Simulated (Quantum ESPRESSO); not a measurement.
**MgS (Niningerite): zone-centre phonons**

Which modes does MgS (Niningerite) have at the zone centre?

Method: DFT PBEsol, scalar-relativistic, plane waves, GBRV ultrasoft pseudopotentials, in Quantum ESPRESSO 7.5.

**1. The structure**

The structure is cubic, space group Fm-3m (No. 225). Conventional cell: a = 5.203 Å, b = 5.203 Å, c = 5.203 Å, α = 90.00°, β = 90.00°, γ = 90.00°. Nearest to Mg lie 6 S at 2.60 Å. S has 6 Mg at 2.60 Å nearest. Farther neighbours and most contacts between anions are not listed.

**2. A first look**

A cheap run with smearing and empty bands tells whether the crystal has a gap, which decides between fixed occupations and smearing later on.

Contents of probe.in:

```
&CONTROL
  calculation = 'scf'
  prefix      = 'x'
  outdir      = './tmp'
  pseudo_dir  = './pseudo'
  tprnfor     = .true.
  tstress     = .true.
  verbosity   = 'high'
/
&SYSTEM
  ibrav       = 2
  celldm(1)   = 9.83281194
  nat         = 2
  ntyp        = 2
  ecutwfc     = 55.0
  ecutrho     = 440.0
  occupations = 'smearing'
  smearing    = 'gaussian'
  degauss     = 0.01
/
&ELECTRONS
  conv_thr         = 1.0d-07
  mixing_beta      = 0.7
  electron_maxstep = 100
/
ATOMIC_SPECIES
 Mg     24.3050  Mg.upf
 S      32.0600  S.upf
ATOMIC_POSITIONS crystal
 Mg     0.000000000   0.000000000   0.000000000
 S      0.500000000   0.500000000   0.500000000
K_POINTS automatic
 6 6 6 0 0 0
```

On the command line:

```bash
$ OMP_NUM_THREADS=1 mpirun -n 4 pw.x -nk 4 -in probe.in > probe.out
```

The log of the run:

```text
[banners, grids, parts of the stress and lines that vanish by symmetry left out]
Program PWSCF v.7.5
     bravais-lattice index     =            2
     lattice parameter (alat)  =       9.8328  a.u.
[...]
kinetic-energy cutoff     =      55.0000  Ry
     charge density cutoff     =     440.0000  Ry
     scf convergence threshold =      1.0E-07
[...]
Exchange-correlation= SLA  PW   PSX  PSC
                           (   1   4  10   8   0   0   0)
[...]
48 Sym. Ops., with inversion, found
[...]
(     0          1          0      )
                  (     0          0          1      )
[...]
(  0.0000000  1.0000000  0.0000000 )
                  (  0.0000000  0.0000000  1.0000000 )
[...]
(     1          0         -1      )
                  (     0          0         -1      )
[...]
(  0.0000000 -1.0000000  0.0000000 )
[...]
(     0          1         -1      )
                  (     0          1          0      )
[...]
( -1.0000000  0.0000000  0.0000000 )
                  (  0.0000000  1.0000000  0.0000000 )
[...]
number of k points=    16  Gaussian smearing, width (Ry)=  0.0100
[...]
End of self-consistent calculation
[...]
the Fermi energy is     7.5632 ev
!    total energy              =    -149.34611645 Ry
[...]
convergence has been achieved in   6 iterations
[...]
atom    1 type  1   force =     0.00000000    0.00000000    0.00000000
     atom    2 type  2   force =     0.00000000    0.00000000   -0.00000000
[...]
Total force =     0.000000     Total SCF correction =     0.000000
[...]
total   stress  (Ry/bohr**3)                   (kbar)     P=       -9.53
[...]
XML data file, charge density, pseudopotentials, collected wavefunctions

   JOB DONE.
```

It took 3.7 s on 4 MPI ranks of Arm Neoverse V2, shared host.

Numbers from this step:

| Property | Result |
| --- | --- |
| volume per atom | 17.61 Å³ |
| pressure | -0.953 GPa |
| gap on the k-mesh | 2.703 eV |

A gap of 2.7 eV opens on this mesh, so the crystal is taken as an insulator; the start stands at -0.95 GPa.

**3. Relaxing the cell and atoms**

The relaxation runs at a cutoff a fifth above that of the response, since stress converges more slowly with the basis than frequencies do. Forces and stress are brought to rest with tight thresholds.

Contents of relax.in:

```
&CONTROL
  calculation   = 'vc-relax'
  prefix        = 'x'
  outdir        = './tmp'
  pseudo_dir    = './pseudo'
  tprnfor       = .true.
  tstress       = .true.
  forc_conv_thr = 2.0d-05
  etot_conv_thr = 1.0d-07
  nstep         = 40
/
&SYSTEM
  ibrav       = 2
  celldm(1)   = 9.83281194
  nat         = 2
  ntyp        = 2
  ecutwfc     = 66
  ecutrho     = 528.0
  occupations = 'fixed'
  nbnd        = 10
/
&ELECTRONS
  conv_thr         = 1.0d-11
  mixing_beta      = 0.7
  electron_maxstep = 100
/
&IONS
/
&CELL
  press_conv_thr = 0.2
/
ATOMIC_SPECIES
 Mg     24.3050  Mg.upf
 S      32.0600  S.upf
ATOMIC_POSITIONS crystal
 Mg     0.000000000   0.000000000   0.000000000
 S      0.500000000   0.500000000   0.500000000
K_POINTS automatic
 8 8 8 0 0 0
```

On the command line:

```bash
$ OMP_NUM_THREADS=1 mpirun -n 4 pw.x -nk 4 -in relax.in > relax.out
```

The log of the run:

```text
[banners, grids, parts of the stress and lines that vanish by symmetry left out]
[banner, memory and clock lines left out]
Program PWSCF v.7.5

[...]
kinetic-energy cutoff     =      66.0000  Ry
     charge density cutoff     =     528.0000  Ry
     scf convergence threshold =      1.0E-11
[...]
energy convergence thresh.=      1.0E-07
     force convergence thresh. =      2.0E-05
     press convergence thresh. =      2.0E-01
     Exchange-correlation= SLA  PW   PSX  PSC
                           (   1   4  10   8   0   0   0)
[...]
48 Sym. Ops., with inversion, found
[...]
number of k points=    29
[...]
End of self-consistent calculation
[...]
highest occupied, lowest unoccupied level (ev):     6.1800    8.8855
!    total energy              =    -149.34638385 Ry
[...]
convergence has been achieved in  10 iterations
[...]
atom    1 type  1   force =     0.00000000    0.00000000    0.00000000
     atom    2 type  2   force =     0.00000000    0.00000000    0.00000000
     Total force =     0.000000     Total SCF correction =     0.000000
[...]
total   stress  (Ry/bohr**3)                   (kbar)     P=      -10.34
[...]
number of bfgs steps    =   0
[...]
CELL_PARAMETERS (alat=  9.83281194)
[...]
ATOMIC_POSITIONS (crystal)
Mg               0.0000000000        0.0000000000        0.0000000000
S                0.5000000000        0.5000000000        0.5000000000
[...]
New effective cutoffs (rho, wfc):  529.41   66.23
[...]
End of self-consistent calculation
[...]
highest occupied, lowest unoccupied level (ev):     6.2403    8.9565
!    total energy              =    -149.34645506 Ry
[...]
convergence has been achieved in   5 iterations
[...]
atom    1 type  1   force =     0.00000000   -0.00000000    0.00000000
     atom    2 type  2   force =    -0.00000000    0.00000000   -0.00000000
     Total force =     0.000000     Total SCF correction =     0.000000
[...]
total   stress  (Ry/bohr**3)                   (kbar)     P=       -6.41
[...]
number of bfgs steps    =   1
[...]
CELL_PARAMETERS (alat=  9.83281194)
[...]
ATOMIC_POSITIONS (crystal)
Mg               0.0000000000        0.0000000000       -0.0000000000
S                0.5000000000        0.5000000000        0.5000000000
[...]
New effective cutoffs (rho, wfc):  532.22   66.58
[...]
End of self-consistent calculation
[...]
highest occupied, lowest unoccupied level (ev):     6.3316    9.0637
!    total energy              =    -149.34649796 Ry
[...]
convergence has been achieved in   7 iterations
[...]
atom    1 type  1   force =     0.00000000    0.00000000   -0.00000000
     atom    2 type  2   force =     0.00000000   -0.00000000    0.00000000
     Total force =     0.000000     Total SCF correction =     0.000000
[...]
total   stress  (Ry/bohr**3)                   (kbar)     P=       -0.32
[...]
number of bfgs steps    =   2
[...]
CELL_PARAMETERS (alat=  9.83281194)
[...]
ATOMIC_POSITIONS (crystal)
[...]
New effective cutoffs (rho, wfc):  532.36   66.60
[...]
End of self-consistent calculation
[...]
highest occupied, lowest unoccupied level (ev):     6.3364    9.0693
!    total energy              =    -149.34649806 Ry
[...]
convergence has been achieved in   5 iterations
[...]
atom    1 type  1   force =    -0.00000000   -0.00000000    0.00000000
     atom    2 type  2   force =    -0.00000000    0.00000000   -0.00000000
     Total force =     0.000000     Total SCF correction =     0.000000
[...]
total   stress  (Ry/bohr**3)                   (kbar)     P=        0.00
[...]
number of bfgs steps    =   3
[...]
small trust_radius: resetting bfgs history
[...]
CELL_PARAMETERS (alat=  9.83281194)
[...]
ATOMIC_POSITIONS (crystal)
[...]
New effective cutoffs (rho, wfc):  532.36   66.60
[...]
End of self-consistent calculation
[...]
highest occupied, lowest unoccupied level (ev):     6.3364    9.0692
!    total energy              =    -149.34649806 Ry
[...]
convergence has been achieved in   1 iterations
[...]
atom    1 type  1   force =     0.00000000    0.00000000    0.00000000
     atom    2 type  2   force =     0.00000000    0.00000000    0.00000000
     Total force =     0.000000     Total SCF correction =     0.000000
[...]
total   stress  (Ry/bohr**3)                   (kbar)     P=        0.00
[...]
bfgs converged in   5 scf cycles and   4 bfgs steps
[...]
End of BFGS Geometry Optimization
     Final enthalpy           =    -149.3464980592 Ry
     File ./tmp/x.bfgs deleted, as requested
[...]
CELL_PARAMETERS (alat=  9.83281194)
[...]
ATOMIC_POSITIONS (crystal)
Mg               0.0000000000        0.0000000000       -0.0000000000
S                0.5000000000        0.5000000000        0.5000000000
[...]
Final scf calculation at the relaxed structure.
[...]
kinetic-energy cutoff     =      66.0000  Ry
     charge density cutoff     =     528.0000  Ry
     scf convergence threshold =      1.0E-13
[...]
press convergence thresh. =      2.0E-01
     Exchange-correlation= SLA  PW   PSX  PSC
                           (   1   4  10   8   0   0   0)
[...]
48 Sym. Ops., with inversion, found
[...]
number of k points=    29
[...]
c_bands:  1 eigenvalues not converged
     c_bands:  1 eigenvalues not converged
     c_bands:  1 eigenvalues not converged
     c_bands:  1 eigenvalues not converged
[...]
End of self-consistent calculation
[...]
highest occupied, lowest unoccupied level (ev):     6.3364    9.0693
!    total energy              =    -149.34648990 Ry
[...]
convergence has been achieved in  11 iterations
[...]
atom    1 type  1   force =     0.00000000    0.00000000   -0.00000000
     atom    2 type  2   force =    -0.00000000   -0.00000000    0.00000000
     Total force =     0.000000     Total SCF correction =     0.000000
[...]
total   stress  (Ry/bohr**3)                   (kbar)     P=        0.03
[...]
XML data file, charge density, pseudopotentials, collected wavefunctions
```

It took 26 s on 4 MPI ranks; 1.7 min of CPU time.

Step by step:

```csv
step,energy less that of the first step (eV),largest force (eV/Å),pressure (GPa),volume (Å³)
1,0.0000,0.0000,-1.03,35.22
2,-0.0010,0.0000,-0.64,35.03
3,-0.0016,0.0000,-0.03,34.76
4,-0.0016,0.0000,0.00,34.74
5,-0.0016,0.0000,0.00,34.74
6,-0.0014,0.0000,0.00,34.74
```

```csv
"conventional cell, symmetrised",before,after,change
a (Å),5.203,5.180,-0.5 %
b (Å),5.203,5.180,-0.5 %
c (Å),5.203,5.180,-0.5 %
volume (Å³/atom),17.61,17.37,-1.4 %
```

The relaxed structure:

```
Mg S
1.0
    -2.58987    0.00000    2.58987
     0.00000    2.58987    2.58987
    -2.58987    2.58987    0.00000
Mg S
1 1
Direct
  0.00000 0.00000 0.00000
  0.50000 0.50000 0.50000
```

The last row of the table of steps is pw.x's closing run on a basis chosen anew for the final cell, so its energy can jump.

Read from the output:

```
volume per atom   : 17.37 Å³
pressure          : 0.003000 GPa
gap on the k-mesh : 2.733 eV
```

The volume changes by -1.4 % from the cell with which this run began.

**4. Self-consistent run for the response**

The response is built on this ground state, so it is converged far tighter than an energy would need. With a gap, occupations are fixed, which also allows the response to an electric field.

Contents of scf.in:

```
&CONTROL
  calculation = 'scf'
  prefix      = 'x'
  outdir      = './tmp'
  pseudo_dir  = './pseudo'
  tprnfor     = .true.
  tstress     = .true.
/
&SYSTEM
  ibrav       = 2
  celldm(1)   = 9.78829388
  nat         = 2
  ntyp        = 2
  ecutwfc     = 55.0
  ecutrho     = 440.0
  occupations = 'fixed'
  nbnd        = 10
/
&ELECTRONS
  conv_thr         = 1.0d-12
  mixing_beta      = 0.7
  electron_maxstep = 100
/
ATOMIC_SPECIES
 Mg     24.3050  Mg.upf
 S      32.0600  S.upf
ATOMIC_POSITIONS crystal
 Mg     0.000000000   0.000000000   0.000000000
 S      0.500000000   0.500000000   0.500000000
K_POINTS automatic
 8 8 8 0 0 0
```

On the command line:

```bash
$ OMP_NUM_THREADS=1 mpirun -n 4 pw.x -nk 4 -in scf.in > scf.out
```

The log of the run:

```text
[banners, grids, parts of the stress and lines that vanish by symmetry left out]
[banner, memory and clock lines left out]
Program PWSCF v.7.5

[...]
kinetic-energy cutoff     =      55.0000  Ry
     charge density cutoff     =     440.0000  Ry
     scf convergence threshold =      1.0E-12
[...]
Exchange-correlation= SLA  PW   PSX  PSC
                           (   1   4  10   8   0   0   0)
[...]
48 Sym. Ops., with inversion, found
[...]
number of k points=    29
[...]
End of self-consistent calculation
[...]
highest occupied, lowest unoccupied level (ev):     6.3364    9.0693
!    total energy              =    -149.34643759 Ry
[...]
convergence has been achieved in  11 iterations
[...]
atom    1 type  1   force =     0.00000000    0.00000000    0.00000000
     atom    2 type  2   force =     0.00000000    0.00000000    0.00000000
     Total force =     0.000000     Total SCF correction =     0.000000
[...]
total   stress  (Ry/bohr**3)                   (kbar)     P=        0.35
[...]
XML data file, charge density, pseudopotentials, collected wavefunctions
```

Wall time 6 s (4 MPI ranks); 24 s of CPU time.

Numbers from this step:

| Item | Value |
| --- | --- |
| pressure | 0.03500 GPa |

The cell stands at 0.035 GPa, close enough for phonons.

(Part 1 of 5 ends here.)

[Host names and launcher messages were left out of these logs when they were recorded.]

[Logs are printed without paths, hosts, clocks, repeated set-up lines and the standing remarks that a program may print on its own settings, such as how far it seeks lower states.]

[Hosts, paths, dates, database ids (printed as entryN), source tags and the programs' standing remarks are cut or masked in the printed files.]
